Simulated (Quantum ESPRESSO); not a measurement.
# CaF2, fluorite type, strained in the (001) plane: a series in biaxial strain in the plane, part 2 of 6

What law, if any, do the results for CaF2, fluorite type, strained in the (001) plane follow against biaxial strain in the plane?

Quantum ESPRESSO 7.5; plane-wave DFT, PBE, GBRV ultrasoft pseudopotentials.

So far. Step 2 (Variable-cell relaxation of the reference):  The last row is no step: it is a fresh SCF in the final cell with a new plane-wave basis, -0 meV from the row before.

**3. Variable-cell relaxation, -4 %**

What the set-up leaves free in this member is relaxed.

File m0.relax.in:

```
&control
  prefix = 'm0.relax'
  outdir = './out'
  pseudo_dir = './pseudo'
  nstep = 40
  forc_conv_thr = 0.001
  calculation = 'vc-relax'
/
&system
  ibrav = 0
  nat = 6
  ntyp = 2
  ecutwfc = 50
  ecutrho = 250
  occupations = 'fixed'
/
&electrons
  conv_thr = 1e-10
  mixing_beta = 0.6
  electron_maxstep = 120
/
&ions
/
&cell
  cell_dofree = 'z'
  press_conv_thr = 0.3
/
ATOMIC_SPECIES
  Ca  40.0780  ca_pbe_v1.uspp.F.UPF
  F   18.9984  f_pbe_v1.4.uspp.F.UPF
CELL_PARAMETERS angstrom
  3.73969692960000 0.00000000000000 0.00000000000000
  0.00000000000000 3.73969692960000 0.00000000000000
  0.00000000000000 0.00000000000000 5.50908995300000
ATOMIC_POSITIONS crystal
  Ca  0.000000000000 0.000000000000 0.000000000000
  F   0.500000000000 0.000000000000 0.250000000400
  F   0.000000000000 0.500000000000 0.250000000400
  Ca  0.500000000000 0.500000000000 0.500000000000
  F   0.500000000000 0.000000000000 0.749999999600
  F   0.000000000000 0.500000000000 0.749999999600
K_POINTS automatic
  6 6 6 0 0 0
```

Command:

```console
$ OMP_NUM_THREADS=1 mpirun -n 4 pw.x -nk 4 -in m0.relax.in > m0.relax.out
```

What it wrote:

```text
[banner, memory and clock lines left out]
Program PWSCF v.7.5 starts
[citation notice left out]

[...]
Message from routine setup:
[...]
bravais-lattice index     =            0
     lattice parameter (alat)  =       7.0670  a.u.
     unit-cell volume          =     519.9353 (a.u.)^3
     number of atoms/cell      =            6
     number of atomic types    =            2
     number of electrons       =        48.00
     number of Kohn-Sham states=           24
     kinetic-energy cutoff     =      50.0000  Ry
     charge density cutoff     =     250.0000  Ry
     scf convergence threshold =      1.0E-10
     mixing beta               =       0.6000
     number of iterations used =            8  plain     mixing
     energy convergence thresh.=      1.0E-04
     force convergence thresh. =      1.0E-03
     press convergence thresh. =      3.0E-01
     Exchange-correlation=  SLA  PW   PBX  PBC
                           (   1   4   3   4   0   0   0)
     nstep                     =           40

[...]
PseudoPot. # 1 for Ca read from file:
     ./pseudo/ca_pbe_v1.uspp.F.UPF
     Pseudo is Ultrasoft + core correction, Zval = 10.0
     Generated by new atomic code, or converted to UPF format
     Using radial grid of  845 points,  6 beta functions with:
                l(1) =   0
                l(2) =   0
                l(3) =   1
                l(4) =   1
                l(5) =   2
                l(6) =   2
     Q(r) pseudized with  8 coefficients,  rinner =    1.500   1.500   1.500
                                                       1.500   1.500

     PseudoPot. # 2 for F  read from file:
     ./pseudo/f_pbe_v1.4.uspp.F.UPF
     Pseudo is Ultrasoft, Zval =  7.0
     Generated by new atomic code, or converted to UPF format
     Using radial grid of  799 points,  4 beta functions with:
                l(1) =   0
                l(2) =   0
                l(3) =   1
                l(4) =   1
     Q(r) pseudized with  8 coefficients,  rinner =    0.950   0.950   0.950

     atomic species   valence    mass     pseudopotential
     Ca               10.00    40.07800     Ca( 1.00)
     F                 7.00    18.99840     F ( 1.00)

     16 Sym. Ops., with inversion, found

[...]
number of k points=    40
[...]
Dense  grid:    34697 G-vectors     FFT dimensions: (  36,  36,  54)

     Smooth grid:    24887 G-vectors     FFT dimensions: (  32,  32,  48)

     Initial potential from superposition of free atoms

     starting charge      47.9891, renormalised to      48.0000
     Starting wfcs are   36 randomized atomic wfcs

     per-process dynamical memory:    43.8 Mb

     Self-consistent Calculation

     iteration #  1     ecut=    50.00 Ry     beta= 0.60
     Davidson diagonalization with overlap
     ethr =  1.00E-02,  avg # of iterations =  1.0

     total energy              =    -345.14393502 Ry
     estimated scf accuracy    <       0.67832539 Ry

     iteration #  2     ecut=    50.00 Ry     beta= 0.60
[...]
total energy              =    -345.34761257 Ry
     estimated scf accuracy    <       0.31385811 Ry

     iteration #  3     ecut=    50.00 Ry     beta= 0.60
[...]
total energy              =    -345.40418376 Ry
     estimated scf accuracy    <       0.00608966 Ry

     iteration #  4     ecut=    50.00 Ry     beta= 0.60
[...]
total energy              =    -345.40555661 Ry
     estimated scf accuracy    <       0.00469422 Ry

     iteration #  5     ecut=    50.00 Ry     beta= 0.60
[...]
total energy              =    -345.40654299 Ry
     estimated scf accuracy    <       0.00000962 Ry

     iteration #  6     ecut=    50.00 Ry     beta= 0.60
[...]
total energy              =    -345.40655670 Ry
     estimated scf accuracy    <       0.00000708 Ry

     iteration #  7     ecut=    50.00 Ry     beta= 0.60
[...]
total energy              =    -345.40655719 Ry
     estimated scf accuracy    <       0.00000069 Ry

     iteration #  8     ecut=    50.00 Ry     beta= 0.60
[...]
total energy              =    -345.40655750 Ry
     estimated scf accuracy    <       0.00000027 Ry

     iteration #  9     ecut=    50.00 Ry     beta= 0.60
[...]
total energy              =    -345.40655753 Ry
     estimated scf accuracy    <       0.00000001 Ry

     iteration # 10     ecut=    50.00 Ry     beta= 0.60
[...]
total energy              =    -345.40655754 Ry
     estimated scf accuracy    <          8.0E-10 Ry

     iteration # 11     ecut=    50.00 Ry     beta= 0.60
[...]
End of self-consistent calculation

          k = 0.0000 0.0000 0.0000 (  3079 PWs)   bands (ev):

   -31.8557 -31.7985 -16.5840 -16.1332 -15.5558 -15.2674 -12.9124 -12.9124
   -12.7925 -12.7925 -12.7820 -11.9954   1.0748   1.6224   1.6224   1.7237
     2.2097   2.2097   3.4847   3.6195   3.6195   3.7740   3.7740   3.7883

          k = 0.0000 0.0000 0.1131 (  3091 PWs)   bands (ev):

   -31.8519 -31.8024 -16.5580 -16.1689 -15.5373 -15.2875 -12.9045 -12.9045
   -12.8006 -12.8006 -12.7254 -12.0455   1.2089   1.6515   1.6515   1.8428
     2.1549   2.1549   3.2813   3.6235   3.6480   3.6480   3.7764   3.7764

[...]
highest occupied level (ev):     4.0258

!    total energy              =    -345.40655754 Ry
     estimated scf accuracy    <          7.7E-11 Ry

     The total energy is the sum of the following terms:
     one-electron contribution =    -129.48298584 Ry
     hartree contribution      =      90.57218802 Ry
     xc contribution           =     -61.85796093 Ry
     ewald contribution        =    -244.63779878 Ry

     convergence has been achieved in  11 iterations

     Forces acting on atoms (cartesian axes, Ry/au):

     atom    1 type  1   force =     0.00000000    0.00000000    0.00000000
     atom    2 type  2   force =     0.00000000    0.00000000    0.00000001
     atom    3 type  2   force =     0.00000000    0.00000000    0.00000001
     atom    4 type  1   force =     0.00000000    0.00000000    0.00000000
     atom    5 type  2   force =     0.00000000    0.00000000   -0.00000001
     atom    6 type  2   force =     0.00000000    0.00000000   -0.00000001

     Total force =     0.000000     Total SCF correction =     0.000000
     SCF correction compared to forces is large: reduce conv_thr to get better values

     Computing stress (Cartesian axis) and pressure

          total   stress  (Ry/bohr**3)                   (kbar)     P=       76.27
   0.00063461   0.00000000   0.00000000           93.35        0.00        0.00
   0.00000000   0.00063461   0.00000000            0.00       93.35        0.00
   0.00000000   0.00000000   0.00028618            0.00        0.00       42.10

     BFGS Geometry Optimization
     Energy error            =      1.1E-03 Ry
     Gradient error          =      8.6E-09 Ry/Bohr
     Cell gradient error     =      4.2E+01 kbar

     number of scf cycles    =   1
     number of bfgs steps    =   0

     enthalpy           new  =    -345.4065575350 Ry

     new trust radius        =       0.0326271955 bohr
     new conv_thr            =            1.0E-10 Ry

     new unit-cell volume =    523.65511 a.u.^3 (    77.59768 Ang^3 )
     density =      3.34150 g/cm^3

CELL_PARAMETERS (angstrom)
   3.739696930   0.000000000   0.000000000
   0.000000000   3.739696930   0.000000000
   0.000000000   0.000000000   5.548504358

ATOMIC_POSITIONS (crystal)
Ca               0.0000000000        0.0000000000        0.0000000000
F                0.5000000000        0.0000000000        0.2500000012
F                0.0000000000        0.5000000000        0.2500000012
Ca               0.5000000000        0.5000000000        0.5000000000
F                0.5000000000        0.0000000000        0.7499999988
F                0.0000000000        0.5000000000        0.7499999988

[...]
NEW-OLD atomic charge density approx. for the potential
     New effective cutoffs (rho, wfc):  249.65   49.99

     per-process dynamical memory:    78.8 Mb

[...]
!    total energy              =    -345.40744967 Ry
[...]
Total force =     0.000000     Total SCF correction =     0.000000
[...]
number of bfgs steps    =   1
[...]
new trust radius        =       0.0487666554 bohr
[...]
!    total energy              =    -345.40815812 Ry
[...]
Total force =     0.000000     Total SCF correction =     0.000000
[...]
number of bfgs steps    =   2
[...]
new trust radius        =       0.0221067944 bohr
[...]
!    total energy              =    -345.40823734 Ry
[...]
Total force =     0.000000     Total SCF correction =     0.000000
[...]
Self-consistent Calculation

     iteration #  1     ecut=    50.00 Ry     beta= 0.60
     Davidson diagonalization with overlap
     ethr =  1.00E-06,  avg # of iterations =  5.0

     total energy              =    -345.16042415 Ry
     estimated scf accuracy    <       0.66356574 Ry

[...]
iteration # 14     ecut=    50.00 Ry     beta= 0.60
[...]
End of self-consistent calculation

          k = 0.0000 0.0000 0.0000 (  3167 PWs)   bands (ev):

   -32.1993 -32.1508 -16.7576 -16.2977 -15.6999 -15.4554 -13.2412 -13.2412
   -13.1389 -13.1389 -13.1202 -12.3557   0.9442   1.4688   1.4688   1.6147
     2.0215   2.0215   3.1781   3.4607   3.4607   3.5022   3.6135   3.6135

          k = 0.0000 0.0000 0.1106 (  3160 PWs)   bands (ev):

   -32.1961 -32.1541 -16.7312 -16.3342 -15.6841 -15.4724 -13.2344 -13.2344
   -13.1459 -13.1459 -13.0645 -12.4039   1.0685   1.4972   1.4972   1.7238
     1.9716   1.9716   2.9901   3.3520   3.4861   3.4861   3.6140   3.6140

[...]
highest occupied level (ev):     3.8580

!    total energy              =    -345.40825904 Ry
     estimated scf accuracy    <          1.8E-13 Ry

     The total energy is the sum of the following terms:
     one-electron contribution =    -132.29838779 Ry
     hartree contribution      =      91.53040187 Ry
     xc contribution           =     -61.80499701 Ry
     ewald contribution        =    -242.83527611 Ry

     convergence has been achieved in  14 iterations

     Forces acting on atoms (cartesian axes, Ry/au):

     atom    1 type  1   force =     0.00000000    0.00000000    0.00000000
     atom    2 type  2   force =     0.00000000    0.00000000   -0.00000000
     atom    3 type  2   force =     0.00000000    0.00000000   -0.00000000
     atom    4 type  1   force =     0.00000000    0.00000000    0.00000000
     atom    5 type  2   force =     0.00000000    0.00000000    0.00000000
     atom    6 type  2   force =     0.00000000    0.00000000    0.00000000

     Total force =     0.000000     Total SCF correction =     0.000000
     SCF correction compared to forces is large: reduce conv_thr to get better values

     Computing stress (Cartesian axis) and pressure

          total   stress  (Ry/bohr**3)                   (kbar)     P=       52.48
   0.00053434   0.00000000   0.00000000           78.60        0.00        0.00
   0.00000000   0.00053434   0.00000000            0.00       78.60        0.00
   0.00000000   0.00000000   0.00000157            0.00        0.00        0.23

[...]
```

Wall time 62 s (4 MPI ranks of Arm Neoverse V1, shared host); peak memory 0.41 GiB; 4.1 min of CPU time.

Relaxation path:

```
step  energy less that of the first step (eV)  largest force (eV/Å)  volume (Å³)
   1                                   0.0000                0.0000        77.05
   2                                  -0.0121                0.0000        77.60
   3                                  -0.0218                0.0000        78.42
   4                                  -0.0229                0.0000        78.80
   5                                  -0.0232                0.0000        78.80
```

```csv
"conventional cell, symmetrised",before,after,change
a (Å),3.740,3.740,+0.0 %
b (Å),3.740,3.740,+0.0 %
c (Å),5.509,5.635,+2.3 %
volume (Å³/atom),12.84,13.13,+2.3 %
```

Final coordinates:

```xyz
6
Lattice="3.7397 0.0000 0.0000 0.0000 3.7397 0.0000 0.0000 0.0000 5.6346" Properties=species:S:1:pos:R:3 pbc="T T T"
Ca    0.0000    0.0000    0.0000
F     1.8698    0.0000    1.4086
F     0.0000    1.8698    1.4086
Ca    1.8698    1.8698    2.8173
F     1.8698    0.0000    4.2259
F     0.0000    1.8698    4.2259
```

 The last row is no step: it is a fresh SCF in the final cell with a new plane-wave basis, -0 meV from the row before.

Read from the output:

```
free energy                    : -4699.5188 eV
valence top, on the run's zero : 3.858 eV
```

**4. Self-consistent run, -4 %**

The self-consistent run of this member.

File m0.scf.in:

```
&control
  prefix = 'm0.scf'
  outdir = './out'
  pseudo_dir = './pseudo'
  calculation = 'scf'
  tprnfor = .true.
/
&system
  ibrav = 0
  nat = 6
  ntyp = 2
  ecutwfc = 40
  ecutrho = 200
  occupations = 'fixed'
  nbnd = 28
/
&electrons
  conv_thr = 1e-09
  mixing_beta = 0.6
  electron_maxstep = 120
/
ATOMIC_SPECIES
  Ca  40.0780  ca_pbe_v1.uspp.F.UPF
  F   18.9984  f_pbe_v1.4.uspp.F.UPF
CELL_PARAMETERS angstrom
  3.73969693000000 0.00000000000000 0.00000000000000
  0.00000000000000 3.73969693000000 0.00000000000000
  0.00000000000000 0.00000000000000 5.63456925300000
ATOMIC_POSITIONS crystal
  Ca  0.000000000000 0.000000000000 0.000000000000
  F   0.500000000000 0.000000000000 0.250000000300
  F   0.000000000000 0.500000000000 0.250000000300
  Ca  0.500000000000 0.500000000000 0.500000000000
  F   0.500000000000 0.000000000000 0.749999999700
  F   0.000000000000 0.500000000000 0.749999999700
K_POINTS automatic
  6 6 6 0 0 0
```

Command:

```console
$ OMP_NUM_THREADS=1 mpirun -n 4 pw.x -nk 4 -in m0.scf.in > m0.scf.out
```

What it wrote:

```text
[banner, memory and clock lines left out]
Program PWSCF v.7.5 starts
[citation notice left out]

[...]
Message from routine setup:
[...]
bravais-lattice index     =            0
     lattice parameter (alat)  =       7.0670  a.u.
     unit-cell volume          =     531.7777 (a.u.)^3
     number of atoms/cell      =            6
     number of atomic types    =            2
     number of electrons       =        48.00
     number of Kohn-Sham states=           28
     kinetic-energy cutoff     =      40.0000  Ry
     charge density cutoff     =     200.0000  Ry
     scf convergence threshold =      1.0E-09
     mixing beta               =       0.6000
     number of iterations used =            8  plain     mixing
     Exchange-correlation=  SLA  PW   PBX  PBC
                           (   1   4   3   4   0   0   0)

[...]
PseudoPot. # 1 for Ca read from file:
     ./pseudo/ca_pbe_v1.uspp.F.UPF
     Pseudo is Ultrasoft + core correction, Zval = 10.0
     Generated by new atomic code, or converted to UPF format
     Using radial grid of  845 points,  6 beta functions with:
                l(1) =   0
                l(2) =   0
                l(3) =   1
                l(4) =   1
                l(5) =   2
                l(6) =   2
     Q(r) pseudized with  8 coefficients,  rinner =    1.500   1.500   1.500
                                                       1.500   1.500

     PseudoPot. # 2 for F  read from file:
     ./pseudo/f_pbe_v1.4.uspp.F.UPF
     Pseudo is Ultrasoft, Zval =  7.0
     Generated by new atomic code, or converted to UPF format
     Using radial grid of  799 points,  4 beta functions with:
                l(1) =   0
                l(2) =   0
                l(3) =   1
                l(4) =   1
     Q(r) pseudized with  8 coefficients,  rinner =    0.950   0.950   0.950

     atomic species   valence    mass     pseudopotential
     Ca               10.00    40.07800     Ca( 1.00)
     F                 7.00    18.99840     F ( 1.00)

     16 Sym. Ops., with inversion, found

[...]
number of k points=    40
[...]
Dense  grid:    25343 G-vectors     FFT dimensions: (  32,  32,  48)

     Smooth grid:    18219 G-vectors     FFT dimensions: (  30,  30,  45)

     Check: negative core charge=   -0.000001

     Initial potential from superposition of free atoms

     starting charge      47.9891, renormalised to      48.0000
     Starting wfcs are   36 randomized atomic wfcs

     per-process dynamical memory:    32.9 Mb

     Self-consistent Calculation

     iteration #  1     ecut=    40.00 Ry     beta= 0.60
     Davidson diagonalization with overlap
     ethr =  1.00E-02,  avg # of iterations =  2.0

     total energy              =    -345.14218416 Ry
     estimated scf accuracy    <       0.68299350 Ry

     iteration #  2     ecut=    40.00 Ry     beta= 0.60
[...]
total energy              =    -345.34729924 Ry
     estimated scf accuracy    <       0.32145279 Ry

     iteration #  3     ecut=    40.00 Ry     beta= 0.60
[...]
total energy              =    -345.40552506 Ry
     estimated scf accuracy    <       0.00605845 Ry

     iteration #  4     ecut=    40.00 Ry     beta= 0.60
[...]
total energy              =    -345.40654330 Ry
     estimated scf accuracy    <       0.00290228 Ry

     iteration #  5     ecut=    40.00 Ry     beta= 0.60
[...]
total energy              =    -345.40716397 Ry
     estimated scf accuracy    <       0.00000899 Ry

     iteration #  6     ecut=    40.00 Ry     beta= 0.60
[...]
total energy              =    -345.40717304 Ry
     estimated scf accuracy    <       0.00000100 Ry

     iteration #  7     ecut=    40.00 Ry     beta= 0.60
[...]
total energy              =    -345.40717275 Ry
     estimated scf accuracy    <       0.00000072 Ry

     iteration #  8     ecut=    40.00 Ry     beta= 0.60
[...]
total energy              =    -345.40717289 Ry
     estimated scf accuracy    <       0.00000026 Ry

     iteration #  9     ecut=    40.00 Ry     beta= 0.60
[...]
total energy              =    -345.40717293 Ry
     estimated scf accuracy    <          5.8E-09 Ry

     iteration # 10     ecut=    40.00 Ry     beta= 0.60
[...]
total energy              =    -345.40717293 Ry
     estimated scf accuracy    <          1.5E-09 Ry

     iteration # 11     ecut=    40.00 Ry     beta= 0.60
[...]
End of self-consistent calculation

          k = 0.0000 0.0000 0.0000 (  2261 PWs)   bands (ev):

   -32.1996 -32.1511 -16.7579 -16.2981 -15.7003 -15.4559 -13.2411 -13.2411
   -13.1389 -13.1389 -13.1202 -12.3558   0.9440   1.4686   1.4686   1.6144
     2.0215   2.0215   3.1777   3.4605   3.4605   3.5017   3.6133   3.6133
    11.1073  11.8603  12.8644  13.0838

          k = 0.0000 0.0000 0.1106 (  2265 PWs)   bands (ev):

   -32.1963 -32.1543 -16.7315 -16.3346 -15.6845 -15.4728 -13.2344 -13.2344
   -13.1458 -13.1458 -13.0645 -12.4040   1.0682   1.4971   1.4971   1.7236
     1.9715   1.9715   2.9897   3.3517   3.4858   3.4858   3.6140   3.6140
    11.3320  11.9204  12.8719  13.2410

[...]
highest occupied, lowest unoccupied level (ev):     3.8578   11.1073

!    total energy              =    -345.40717293 Ry
     estimated scf accuracy    <          2.2E-10 Ry

     The total energy is the sum of the following terms:
     one-electron contribution =    -132.29595229 Ry
     hartree contribution      =      91.52905182 Ry
     xc contribution           =     -61.80499636 Ry
     ewald contribution        =    -242.83527609 Ry

     convergence has been achieved in  11 iterations

     Forces acting on atoms (cartesian axes, Ry/au):

     atom    1 type  1   force =     0.00000000    0.00000000    0.00000000
     atom    2 type  2   force =     0.00000000    0.00000000    0.00000003
     atom    3 type  2   force =     0.00000000    0.00000000    0.00000003
     atom    4 type  1   force =     0.00000000    0.00000000    0.00000000
     atom    5 type  2   force =     0.00000000    0.00000000   -0.00000003
     atom    6 type  2   force =     0.00000000    0.00000000   -0.00000003

     Total force =     0.000000     Total SCF correction =     0.000000
     SCF correction compared to forces is large: reduce conv_thr to get better values

[...]
```

The job ended after 13 s (4 MPI ranks; peak memory 0.33 GiB).

Read from the output:

* free energy: -4699.5040 eV
* conduction bottom, on the run's zero: 11.11 eV
* gap by band count: 7.250 eV

(Part 2 of 6 ends here.)

[Logs are printed without paths, hosts, clocks, repeated set-up lines and the standing remarks that a program may print on its own settings, such as how far it seeks lower states.]

[Hosts, paths, dates, database ids (printed as entryN), source tags and the programs' standing remarks are cut or masked in the printed files.]

[Maps of the electrostatic potential energy from the unnamed code leave out the sawtooth potential of an applied field or a dipole correction, so their vacuum need not be flat; planar profiles and work functions include it.]
